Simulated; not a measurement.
# Te3As2 (quintuple layer): band gap by G0W0 on HSE06, part 2 of 2

Wanted: the gap of Te3As2 (quintuple layer) with a many-body correction, and the time that it takes.

HSE06, then G0W0 on it, plane waves, PAW. Known limits of the many-body steps: finite bands, screening cutoff and k mesh; no spin-orbit coupling in G0W0; screening cutoff under 40 eV.

So far. Step 2 (HSE06 levels on the mesh and at listed points): Over mesh and listed points the gap is 0.998 eV, from k = (0.100, 0.100, 0.000) to k = (0.100, 0.000, 0.000). The least direct gap found is 1.072 eV, at k = (0.100, 0.000, 0.000). On the 3×3×1 mesh alone the same run gives 1.732 eV, so that mesh misses an edge of HSE06: 1.732 − 0.998 = +0.734 eV.

In doubt: masses and optical values from hybrid runs of this build are listed as unsure (step 3), which bears on the screening that GW takes from such a start.

**3. G0W0 on the 6×6×1 mesh**

G0W0 replaces the xc potential by a self-energy built once from the orbitals of the start. Levels are corrected in the window of bands that the input names, at points of the mesh.

This step: G0W0 on HSE06, plane waves, PAW; PAW set soft_1.

Contents of input.yaml:

```yaml
crystal:
  lattice:
    - [4.0679918065, 0.0, 0.0]
    - [-2.0339959032, 3.5229842468, 0.0]
    - [0.0, 0.0, 37.1]
  atoms:
    - { symbol: Te, position: [0.0, 0.0, 0.5] }
    - { symbol: As, position: [0.3333333333, 0.6666666667, 0.5501909022] }
    - { symbol: As, position: [0.6666666667, 0.3333333333, 0.4498090978] }
    - { symbol: Te, position: [0.6666666667, 0.3333333333, 0.5934760859] }
    - { symbol: Te, position: [0.3333333333, 0.6666666667, 0.4065239141] }
  periodic: [true, true, false]
kpoints:
  mp_grid: { grid: [6, 6, 1] }
hamiltonian:
  xc: hse06
  pseudopotentials: { kind: paw, paw: { folder: soft_1 } }
scf:
  occupations: { method: fixed }
gw:
  n_empty_bands: 294
  ecut_chi: 39.0
  qp_bands: [v2, c2]
  qp_kpoints: band_edges
  screening: { model: contour_deformation }
```

On the command line:

```
dft run input.yaml --threads 4 --pin off --max-ram 17510MiB --backend cpu --events-out ev --progress --plain --runs-dir out
```

Numbers of over 12 decimals in the logs are rounded to 6 here.

The log of the run:

```text
[...]
Crystal: 5 atoms, lattice volume = 531.698 Å³
Basis set: ecut = 420 eV, 10407 PW (Γ)
Bands: 47, of which v1, the nominal top of the filled ones, is band 39 counted from 1 (38 counted from 0)
Symmetry: 12 space group operations
[...]
k-points: 7 of 36
[...]
SCF iter   7: F=-30652.428507 eV  HF=-30652.428535 eV  |F-HF|=2.79e-5  |Δ(HF+E_count)|=   3.46e-5  Δρ=1.17e-4  dr2=5.33e-5  ethr=3.45e-7  ⟨swp⟩=2.9  Hψ=736  notcnv=0
SCF 1 stopped early in 7 iterations: F = -30652.428507 eV  dr2 = 5.33e-5
[...]
Frozen-core exchange: fock
SCF iter   1: F=—  HF=-30667.530483 eV  |F-HF|=—  |Δ(HF+E_count)|=         —  Δρ=2.75e-3  dr2=5.18e-2  ethr=6.83e-7  ⟨swp⟩=12.7  Hψ=1792  notcnv=0
[...]
SCF iter   6: F=-30667.520296 eV  HF=-30667.520297 eV  |F-HF|=7.44e-7  |Δ(HF+E_count)|=   3.82e-6  Δρ=6.82e-6  dr2=2.68e-6  ethr=3.86e-8  ⟨swp⟩=3.0  Hψ=742  notcnv=0
SCF 2 stopped early in 6 iterations: F = -30667.520296 eV  dr2 = 2.68e-6
hybrid outer 1: dexx = +1.666e-2 eV, tail = 1.33e-4 eV
[...]
Frozen-core exchange: fock
SCF iter   1: F=—  HF=-30667.520169 eV  |F-HF|=—  |Δ(HF+E_count)|=         —  Δρ=1.81e-5  dr2=7.02e-6  ethr=8.56e-7  ⟨swp⟩=2.4  Hψ=734  notcnv=0
[...]
SCF iter   3: F=-30667.520174 eV  HF=-30667.520174 eV  |F-HF|=2.44e-8  |Δ(HF+E_count)|=   8.95e-7  Δρ=3.78e-6  dr2=5.81e-8  ethr=4.14e-10  ⟨swp⟩=4.4  Hψ=1030  notcnv=0  defer=3
SCF 3 converged in 3 iterations: F = -30667.520174 eV  dr2 = 5.81e-8
[...]
NSCF: frozen V_eff on 7 k-points
Exchange-term sweep: 0 of 7 (spin, k) points
Exchange-term sweep: 1 of 7 (spin, k) points, by pair densities for want of memory
Exchange-term sweep: 2 of 7 (spin, k) points, by pair densities for want of memory
Exchange-term sweep: 3 of 7 (spin, k) points, by pair densities for want of memory
Exchange-term sweep: 4 of 7 (spin, k) points, by pair densities for want of memory
Exchange-term sweep: 5 of 7 (spin, k) points, by pair densities for want of memory
Exchange-term sweep: 6 of 7 (spin, k) points, by pair densities for want of memory
Exchange-term sweep: 7 of 7 (spin, k) points, by pair densities for want of memory
G₀W₀ screening: q 1/7
[... further progress lines ...]
[...]
Free energy (F): -30667.520174 eV
Frozen-core exchange: fock
[...]
Internal energy: -30667.520174 eV  (E = F + TS)
E sigma→0 (E₀):  -30667.520174 eV
Fermi energy:    -5.295902 eV
[...]
--- Band table (eV; the first three rows and the last of 7) ---
  k-point 0: bands = [... 35 lower, -6.5481, -5.8960, -5.6919, -5.6919, -4.0278, -3.8588, -3.8588]
  k-point 1: bands = [... 35 lower, -7.2307, -5.8385, -5.5607, -5.2959, -3.7520, -3.4662, -3.2434]
  k-point 2: bands = [... 35 lower, -7.6709, -6.6373, -5.9164, -5.8374, -3.5873, -3.0888, -2.8900]
  k-point 6: bands = [... 35 lower, -8.5953, -6.8801, -5.8732, -5.8732, -3.2803, -2.6232, -2.6232]
  the weakly bound empty levels are not read free of the cell's end (exact_exchange)
  guard bands above this table: 5 of the run's 47 bands. The solve was not asked for them (output.publish_guard_bands: true or output.eigenvalues: true publishes all)
--- G₀W₀: contour deformation, 6 samples at zero and on the imaginary axis and 1 off it, 36 q-points, 294 empty bands' worth ---
  eigenvalues of the whole cell's RPA ε∞ on this k-mesh (on a slab, of 1 + 4πα/V) = 1.2479, 9.5648, 9.5648; static W/v taken at q = 0 is 0.276537
  gw.qp_kpoints: band_edges: 7 of 7 stored k-points solved, in 1 pass; an edge of the gap read off the rows below is read off those points alone
    ik  band        ε_KS         Σx   Σc(E_QP)       V_xc       Z   E_QP_lin       E_QP  E_QP is
     0    38     -5.6919   -15.0484     1.1728   -14.2584  0.7367    -5.3127    -5.3091  root
     0    39     -5.6919   -15.0484     1.1728   -14.2584  0.7367    -5.3127    -5.3091  root
     0    40     -4.0278   -10.3105    -2.8652   -13.5732  0.7503    -3.6263    -3.6304  root
     0    41     -3.8588   -10.9214    -2.2545   -13.5956  0.7381    -3.4345    -3.4390  root
     1    38     -5.5607   -15.2328     1.2086   -14.4243  0.7371    -5.1644    -5.1607  root
     1    39     -5.2959   -14.8540     0.8745   -14.3640  0.7399    -4.9146    -4.9114  root
     1    40     -3.7520   -10.3931    -2.6959   -13.4777  0.7450    -3.3593    -3.3633  root
     1    41     -3.4662   -10.9252    -2.4249   -13.7691  0.7350    -3.0422    -3.0472  root
     2    38     -5.9164   -14.0097     0.8218   -13.5086  0.7330    -5.5983    -5.5957  root
     2    39     -5.8374   -15.1172     1.3225   -14.1810  0.7325    -5.4549    -5.4511  root
     2    40     -3.5873    -9.8364    -2.8335   -13.0087  0.7435    -3.2453    -3.2485  root
     2    41     -3.0888   -10.6904    -2.6420   -13.7280  0.7299    -2.6881    -2.6933  root
     3    38     -6.2486   -14.4344     1.2228   -13.5419  0.7260    -5.9216    -5.9183  root
     3    39     -6.0218   -15.0723     1.3934   -14.0594  0.7293    -5.6452    -5.6413  root
     3    40     -3.9568    -9.4799    -2.6928   -12.4771  0.7448    -3.6498    -3.6523  root
     3    41     -3.0478   -10.5075    -2.6964   -13.5846  0.7294    -2.6620    -2.6670  root
     4    38     -5.7602   -14.3316     0.8976   -13.7792  0.7339    -5.4179    -5.4150  root
     4    39     -5.4892   -14.8199     0.9153   -14.2850  0.7384    -5.1121    -5.1088  root
     4    40     -3.6235   -10.4951    -2.5233   -13.4067  0.7427    -3.2311    -3.2352  root
     4    41     -3.1651    -9.8911    -2.7924   -13.0138  0.7334    -2.8314    -2.8349  root
     5    38     -6.1049   -14.8259     1.3691   -13.8170  0.7269    -5.7484    -5.7447  root
     5    39     -5.6472   -14.7131     0.9969   -14.0847  0.7358    -5.2820    -5.2787  root
     5    40     -3.7034    -9.7004    -2.6069   -12.6250  0.7424    -3.3829    -3.3857  root
     5    41     -2.8126    -9.9753    -2.9378   -13.2480  0.7265    -2.4732    -2.4777  root
     6    38     -5.8732   -14.6791     1.1978   -13.8365  0.7315    -5.5214    -5.5181  root
     6    39     -5.8732   -14.6791     1.1978   -13.8365  0.7315    -5.5214    -5.5181  root
     6    40     -3.2803    -9.3969    -2.8915   -12.5842  0.7375    -2.9818    -2.9845  root
     6    41     -2.6232   -10.0375    -2.9990   -13.3737  0.7224    -2.2827    -2.2862  root
```

Wall time 15 min (4 threads of Arm Neoverse V2, shared host); peak memory 8.7 GiB; 58 min of CPU time.

This step gave:

* bands summed: 333
* plane waves in the screening matrix: 277
* q-points in the mesh: 36
* G0W0 gap over the corrected points: 1.259 eV
* k of the valence top: 0, 0.1667, 0
* k of the conduction bottom: 0, -0.5, 0
* starting gap on the mesh: 1.268 eV
* Z at the valence top: 0.7399
* Z at the conduction bottom: 0.7448
* least direct G0W0 gap over the corrected points: 1.548 eV

Over all 7 irreducible mesh points the G0W0 gap is 1.259 eV, from k = (0.000, 0.167, 0.000) to k = (0.000, -0.500, 0.000). The HSE06 gap of this run on the mesh is 1.268 eV. Other states bound it: the two that bound the G0W0 gap lie 1.339 eV apart in HSE06, so state for state the correction is 1.259 − 1.339 = −0.080 eV, while gap against gap it is 1.259 − 1.268 = −0.009 eV. The start of this run differs from the step before in mesh (3×3×1 and 6×6×1).

Labels follow the order of the start: v1 is the top filled band, c1 the lowest empty one; levels that stay degenerate share a row, the window can cut a multiplet, doubted levels are not marked in this list, bands outside the window were not corrected, and the list may be a part of the corrected levels. Levels before and after the correction, in eV, zero at the valence-band top of each column:

```
       conduction bottom  valence top
HSE06               1.27         0.00
 G0W0               1.26         0.00
```

```
                level  occupation  energy (eV)
HSE06  (0 0.167 0) v2           2       -0.265
HSE06  (0 0.167 0) v1           2        0.000
HSE06  (0 0.167 0) c1           0        1.544
HSE06  (0 0.167 0) c2           0        1.830
HSE06   (0 -0.5 0) v2           2       -0.953
HSE06   (0 -0.5 0) v1           2       -0.726
HSE06   (0 -0.5 0) c1           0        1.339
HSE06   (0 -0.5 0) c2           0        2.248
 G0W0  (0 0.167 0) v2           2       -0.249
 G0W0  (0 0.167 0) v1           2        0.000
 G0W0  (0 0.167 0) c1           0        1.548
 G0W0  (0 0.167 0) c2           0        1.864
 G0W0   (0 -0.5 0) v2           2       -1.007
 G0W0   (0 -0.5 0) v1           2       -0.730
 G0W0   (0 -0.5 0) c1           0        1.259
 G0W0   (0 -0.5 0) c2           0        2.244
```

The parts of the quasiparticle energy for the two states that bound the G0W0 gap, in eV on the run's own scale (QP = start + Σx + Σc − Vxc, with Σc at the quasiparticle energy):

```
             edge                       k  band   start       Σx      Σc      Vxc      Z      QP
      valence top   (0.000, 0.167, 0.000)    39  −5.296  −14.854   0.875  −14.364  0.740  −4.911
conduction bottom  (0.000, -0.500, 0.000)    40  −3.957   −9.480  −2.693  −12.477  0.745  −3.652
```

For a hybrid start, Vxc holds its share of exact exchange.

**4. Side by side**

Each gap is the least one over the points named; times are wall times on shared hosts, not benchmarks. A G0W0 time includes the run's own self-consistent start. Runs with listed points see these and the mesh alone, so an edge that moves elsewhere is missed.

```
     level   mesh       files, cutoff  bands summed, screening                         points  gap (eV)            valence top       conduction bottom  least direct gap (eV)    time
     HSE06  3×3×1  soft_1 PAW, 420 eV                        -         mesh and listed points     0.998  (0.100, 0.100, 0.000)   (0.100, 0.000, 0.000)                  1.072    87 s
G0W0@HSE06  6×6×1  soft_1 PAW, 420 eV               333, 39 eV  all 7 irreducible mesh points     1.259  (0.000, 0.167, 0.000)  (0.000, -0.500, 0.000)                  1.548  15 min
```

**5. Summary of results**

```
HSE06 gap over mesh and listed points             : 0.998 eV, from k = (0.100, 0.100, 0.000) to k = (0.100, 0.000, 0.000)
G0W0@HSE06 gap over all 7 irreducible mesh points : 1.259 eV, from k = (0.000, 0.167, 0.000) to k = (0.000, -0.500, 0.000)
GW settings                                       : 6×6×1 mesh, 294 empty bands, screening to 39 eV, PAW set soft_1 files
known limits                                      : finite bands, screening cutoff and k mesh; no spin-orbit coupling in G0W0; screening cutoff under 40 eV
```

In words: Over all 7 irreducible mesh points the G0W0 gap is 1.259 eV, from k = (0.000, 0.167, 0.000) to k = (0.000, -0.500, 0.000). The HSE06 gap of this run on the mesh is 1.268 eV. Other states bound it: the two that bound the G0W0 gap lie 1.339 eV apart in HSE06, so state for state the correction is 1.259 − 1.339 = −0.080 eV, while gap against gap it is 1.259 − 1.268 = −0.009 eV. The valence state moves by −4.911 − (−5.296) = +0.385 eV and the conduction state by −3.652 − (−3.957) = +0.305 eV, on the run's own scale; how far single levels stand from their limit in bands is not shown. Over mesh and listed points, HSE06 puts the valence top at k = (0.100, 0.100, 0.000) and conduction bottom at k = (0.100, 0.000, 0.000), where no G0W0 correction was computed. The G0W0 gap over the whole zone is therefore not known from this run; at its settings it can only be equal to or under the 1.259 eV found, and no correction is carried over from another point. For the start itself the gap is 0.998 eV over mesh and listed points and 1.268 eV on the mesh of the G0W0 run, in runs that differ in mesh (3×3×1 and 6×6×1). No second run with other bands and screening cutoff is shown, so the distance to the basis limit is not known. On another start, G0W0@PBE runs of this series (6×6×1 mesh, soft_1 PAW; not shown as steps) give 1.103 eV with 142 bands and 19.5 eV, 1.104 eV with 333 bands and 39 eV and 1.152 eV with 671 bands and 65 eV. G0W0 on other starts in this series, not shown as steps and not all at these settings: 1.104 eV on PBE (6×6×1, soft_1 PAW, 333 bands, 39 eV). Two runs of this series at another level, not shown as steps, test spin-orbit coupling. PBE+SOC against PBE: 0.569 − 0.653 = −0.084 eV. Mesh, set of files and cutoff are the same, but the valence top and conduction bottom lie at other k points, so this need not be the shift of one pair of states. What spin-orbit coupling does to the G0W0 levels was not computed, so no sum with the G0W0 gap is formed. The G0W0 runs are scalar-relativistic. No pair of G0W0 runs that differ in the mesh alone is shown (6×6×1 is a supercell whose nearest images lie 24 Å apart), so the error from the mesh is not known here. G0W0 is shown with one set of atomic data (soft_1 PAW), so the error from the files is not known here. A screening cutoff under 40 eV is crude: G0W0@HSE06 with 333 bands at 39 eV.

[Paths, hosts, dates, memory and timing lines, banners, echoed tables and standing remarks are left out of the program output.]

[Logs are printed without paths, hosts, clocks, repeated set-up lines and the standing remarks that a program may print on its own settings, such as how far it seeks lower states.]

[Runs of the session that timed out or met a known fault of the program may be left out.]

[Cells called generated may have been cut or substituted from an entry of the Crystallography Open Database or the Materials Project.]

[Hosts, paths, dates, database ids (printed as entryN), source tags and the programs' standing remarks are cut or masked in the printed files.]
